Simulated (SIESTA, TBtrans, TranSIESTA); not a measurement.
# W chain with one bond drawn out by 0.3 Å: electron transport, first of a series, part 5 of 5

Aim: the trend of the conductance over a series that starts from W chain with one bond drawn out by 0.3 Å. The current runs along the third cell vector; the first and last atoms are layers of the leads.

SIESTA 5.4.2, TranSIESTA 5.4.2 and TBtrans 5.4.2; PBE, numerical atomic orbitals (SZP), PseudoDojo norm-conserving files converted to PSML; Green functions with half-infinite leads (the session's first sound run).

So far, transmission at the Fermi level: step 4 (transmission at zero bias, case stretch 0.3 Å) 5.08; step 16 (another cell, case stretch 1.8 Å, bias 0.5 V) 0.823; step 17 (another cell, case stretch 2.5 Å) 0.374; step 19 (another cell, case stretch 2.5 Å, bias 0.5 V) 0.374; step 20 (another cell, case stretch 3.2 Å) 0.0760.

### Step 22. Self-consistent junction under bias, case stretch 3.2 Å, bias 0.5 V

This step: PBE, numerical atomic orbitals (SZP), PseudoDojo norm-conserving files converted to PSML; open system by non-equilibrium Green functions (TranSIESTA 5.4.2).

At this level the bias starts from its own zero-bias density: 0.5 V.

DEV.fdf reads:

```
SystemLabel DEV
NumberOfAtoms 12
NumberOfSpecies 1
%block ChemicalSpeciesLabel
  1 74 W
%endblock ChemicalSpeciesLabel
LatticeConstant 1.0 Ang
%block LatticeVectors
  9.000000 0.000000 0.000000
  0.000000 9.000000 0.000000
  0.000000 0.000000 30.200000
%endblock LatticeVectors
AtomicCoordinatesFormat Ang
%block AtomicCoordinatesAndAtomicSpecies
  4.500000 4.500000 1.125000 1
  4.500000 4.500000 3.375000 1
  4.500000 4.500000 5.625000 1
  4.500000 4.500000 7.875000 1
  4.500000 4.500000 10.125000 1
  4.500000 4.500000 12.375000 1
  4.500000 4.500000 17.825000 1
  4.500000 4.500000 20.075000 1
  4.500000 4.500000 22.325000 1
  4.500000 4.500000 24.575000 1
  4.500000 4.500000 26.825000 1
  4.500000 4.500000 29.075000 1
%endblock AtomicCoordinatesAndAtomicSpecies
XC.Functional GGA
XC.Authors PBE
PAO.BasisSize SZP
PAO.EnergyShift 0.01 Ry
PAO.SplitNorm 0.15
Mesh.Cutoff 300 Ry
ElectronicTemperature 300 K
Spin non-polarized
MaxSCFIterations 120
SCF.MustConverge true
SCF.DM.Tolerance 0.002
SCF.H.Tolerance 0.03 eV
TS.SCF.DM.Tolerance 0.0001
TS.SCF.H.Tolerance 3.675e-04 Ry
SCF.Mixer.Method Pulay
SCF.Mixer.Weight 0.1
SCF.Mixer.History 4
WriteMullikenPop 1
%block kgrid.MonkhorstPack
  1 0 0 0.0
  0 1 0 0.0
  0 0 5 0.0
%endblock kgrid.MonkhorstPack
%block TS.Elecs
  Left
  Right
%endblock TS.Elecs
%block TS.Elec.Left
  HS ELEC.TSHS
  DM-init bulk
  chemical-potential Left
  semi-inf-direction -A3
  electrode-position 1
  bulk true
  Eta 0.0001 eV
  Out-of-core true
  tbt.Out-of-core false
%endblock TS.Elec.Left
%block TS.Elec.Right
  HS ELEC.TSHS
  DM-init bulk
  chemical-potential Right
  semi-inf-direction +A3
  electrode-position end -1
  bulk true
  Eta 0.0001 eV
  Out-of-core true
  tbt.Out-of-core false
%endblock TS.Elec.Right
%block TS.ChemPots
  Left
  Right
%endblock TS.ChemPots
%block TS.ChemPot.Left
  mu V/2
  contour.eq
    begin
      C-Left
      T-Left
    end
%endblock TS.ChemPot.Left
%block TS.Contour.C-Left
  part circle
  from -100.0 eV + V/2 to -10 kT + V/2
  points 40
  method g-legendre
%endblock TS.Contour.C-Left
%block TS.Contour.T-Left
  part tail
  from prev to inf
  points 10
  method g-fermi
%endblock TS.Contour.T-Left
%block TS.ChemPot.Right
  mu -V/2
  contour.eq
    begin
      C-Right
      T-Right
    end
%endblock TS.ChemPot.Right
%block TS.Contour.C-Right
  part circle
  from -100.0 eV - V/2 to -10 kT - V/2
  points 40
  method g-legendre
%endblock TS.Contour.C-Right
%block TS.Contour.T-Right
  part tail
  from prev to inf
  points 10
  method g-fermi
%endblock TS.Contour.T-Right
TS.Elecs.Neglect.Principal true
TS.Contours.Eq.Pole 2.5 eV
%block TS.Contours.nEq
  neq
%endblock TS.Contours.nEq
%block TS.Contour.nEq.neq
  part line
  from -|V|/2 - 5 kT to |V|/2 + 5 kT
  delta 0.02 eV
  method mid-rule
%endblock TS.Contour.nEq.neq
SaveElectrostaticPotential true
DM.UseSaveDM true
SolutionMethod transiesta
TS.Voltage 0.5 eV
TS.SCF.dQ.Converge false
TS.Contours.nEq.Eta 0.005 eV
```

Launch:

```console
> OMP_NUM_THREADS=1 mpirun -n 4 siesta DEV.fdf > s5.scf0.5.out
```

The log of the run:

```text
[...]
initatomlists: Number of atoms, orbitals, and projectors:     12   156   384
siesta: k-grid: Number of k-points = 3
ts: Voltage                                         =    0.5000 Volts
Attempting to read DM, EDM from TSDE file... Succeeded...
InitMesh: MESH = 96 x 96 x 320 = 2949120
[...]
iscf     Eharris(eV)        E_KS(eV)     FreeEng(eV)     dDmax    Ef(eV) dHmax(eV)
[...]
ts-scf:   29   -31941.094660   -31941.095524   -31941.095524  0.000444 -3.061175  0.010561
ts-q:    54.845    54.786     1.152    54.786     1.152 -0.650E-01
[...]
ts-q:    54.845    54.786     1.152    54.786     1.152 -0.648E-01
ts-scf:   32   -31941.093510   -31941.094059   -31941.094059  0.000033 -3.061175  0.004470
[...]
SCF Convergence by DM+H criterion
max |DM_out - DM_in|         :     0.0000325871
max |H_out - H_in|      (eV) :     0.0044697678
     Q(TS) - Q(dev)          :    -0.0648275580
SCF cycle converged after 32 iterations
Total charge                  [Q]  :    167.93517
Excess charge                [dQ]  : -6.48276E-02
siesta:         Total =  -24671.755052
siesta:         Fermi =      -3.061175
dhscf: Vacuum level (max, mean) =    0.145617   -0.309550 eV
Job completed
```

Wall time 19 s (4 MPI ranks of Arm Neoverse V2, shared host); peak memory 0.99 GiB.

The open region is not held to a fixed charge; it ends 0.065 electron under neutrality, which can shift levels.

### Step 23. Transmission and current under bias, case stretch 3.2 Å, bias 0.5 V

This step: PBE, numerical atomic orbitals (SZP), PseudoDojo norm-conserving files converted to PSML; open system by non-equilibrium Green functions (TBtrans 5.4.2).

TBT.fdf reads:

```
TS.Voltage 0.5 eV
%block TBT.k
  1 0 0 0.0
  0 1 0 0.0
  0 0 1 0.0
%endblock TBT.k
%block TBT.Contour.line
  from -2.0125 eV to 2.0125 eV
  delta 0.025 eV
  method mid-rule
%endblock TBT.Contour.line
TBT.T.Bulk true
TBT.DOS.Gf true
TBT.T.Eig 3
TBT.Elecs.Eta 0.0001 eV
TBT.DOS.A true
TBT.Current.Orb true
%include DEV.fdf
```

Launch:

```console
> OMP_NUM_THREADS=1 mpirun -n 4 tbtrans TBT.fdf > s5.tbt0.5.out
```

The log of the run:

```text
[set-up: chosen lines alone; mixer, timer, moment and ruler lines and repeats of a warning are left out throughout]
                           *  WELCOME TO TBtrans  *
reinit: Reading from file TBT.fdf
reinit: System Label: DEV
tbt: Number of transport k-points = 1
tbt: Electronic temperature (reference)             =  300.0000 K
tbt: Voltage                                        =    0.5000 Volts
tbt:           >> Electrodes <<
tbt: >> Left
tbt:   Chemical shift                               =    0.250000 eV
tbt:   Electronic temperature                       =  300.000000 K
[...]
tbt:   Chemical shift                               =   -0.250000 eV
tbt:   Electronic temperature                       =  300.000000 K
tbt:   Electrode self-energy imaginary Eta          =  0.1000E-03 eV
ts:              >> TBtrans contour <<
 Left principal cell is perfect!
 Right principal cell is perfect!
Region (4): [A]-device
  [ 5 -- 8 ]
  [ 1 -- 4 ]
  [ 5 -- 6 ]
  [ 9 -- 12 ]
  [ 7 -- 8 ]
Region (4): [TRI] device region
tbt: [memory] sum of electrode and sparse: 504.312 kB
tbt: Estimated file size of DEV.TBT.nc: 1.071 MB
[...]
Currents (ensure entire Fermi function window):
Left -> Right, V [V] / I [A]: 0.500000     V / 0.147647E-05 A
Left -> Right, V [V] / P [W]: 0.500000     V / -.356948E-06 W
```

Run time: 1.2 s. Hardware: 4 MPI ranks; peak memory 0.22 GiB.

The current is 2.95 μA for both spins, so I/V is 0.0762 G0. TBtrans prints one spin, half of that. By hand: Landauer's sum over the window from -0.25 to 0.25 eV: T at five even points is 0.0696, 0.0728, 0.0761, 0.0796, 0.0832, Simpson's rule gives a mean of 0.0762, and I ≈ 77.48 µS × 0.0762 × 0.5 V = 2.95 μA, with sharp Fermi edges.

### Step 24. Trend over the series

This step: conductance over a series of junctions (SIESTA post-processed).

The members are gathered to read the trend.

The conductance by stretch:

| stretch (Å) | conductance (G0 = 2e²/h, a cell) |
| --- | --- |
| 0.30 | 5.08 |
| 0.70 | 2.79 |
| 1.20 | 1.33 |
| 1.80 | 0.824 |
| 2.50 | 0.374 |
| 3.20 | 0.0760 |

The thermopower by stretch:

| stretch (Å) | thermopower (μV/K) |
| --- | --- |
| 0.30 | 0.251 |
| 0.70 | 0.604 |
| 1.20 | -0.0924 |
| 1.80 | -1.29 |
| 2.50 | -2.53 |
| 3.20 | -2.65 |

### Step 25. Summary of results

| Item | Value |
| --- | --- |
| conductance, stretch 0.3 Å | 5.08 G₀ |
| conductance, stretch 3.2 Å | 0.0760 G₀ |

The conductance goes from 5.08 to 0.0760 G0 as the stretch goes from 0.3 to 3.2 Å, falling at every step. In the case stretch 0.3 Å the junction passes 85 % of what the lead's channels allow. The geometry stands as built, unrelaxed; at zero bias the first case bears forces up to 0.97 eV/Å on atoms away from the electrode layers. No spin polarisation was allowed, although thin structures of W can carry moments. The gap nears the reach of the confined orbitals, which cut the vacuum tails short, so tunnelling comes out too weak there. The leads are evenly spaced chains of single atoms, an idealisation: real ones can dimerise or buckle, and some carry moments. Spin-orbit coupling is left out. Of the session's 31 records, 9 are not shown: repeated electrode runs and relaxations, cycles of the same form as earlier ones, some side tests of settings, or summaries that rest on unsound runs.

[Logs are printed without paths, hosts, clocks, repeated set-up lines and the standing remarks that a program may print on its own settings, such as how far it seeks lower states.]

[Hosts, paths, dates, database ids (printed as entryN), source tags and the programs' standing remarks are cut or masked in the printed files.]

[The hand estimate by Mott's formula is printed only where it lies within 25 % of the full integral.]
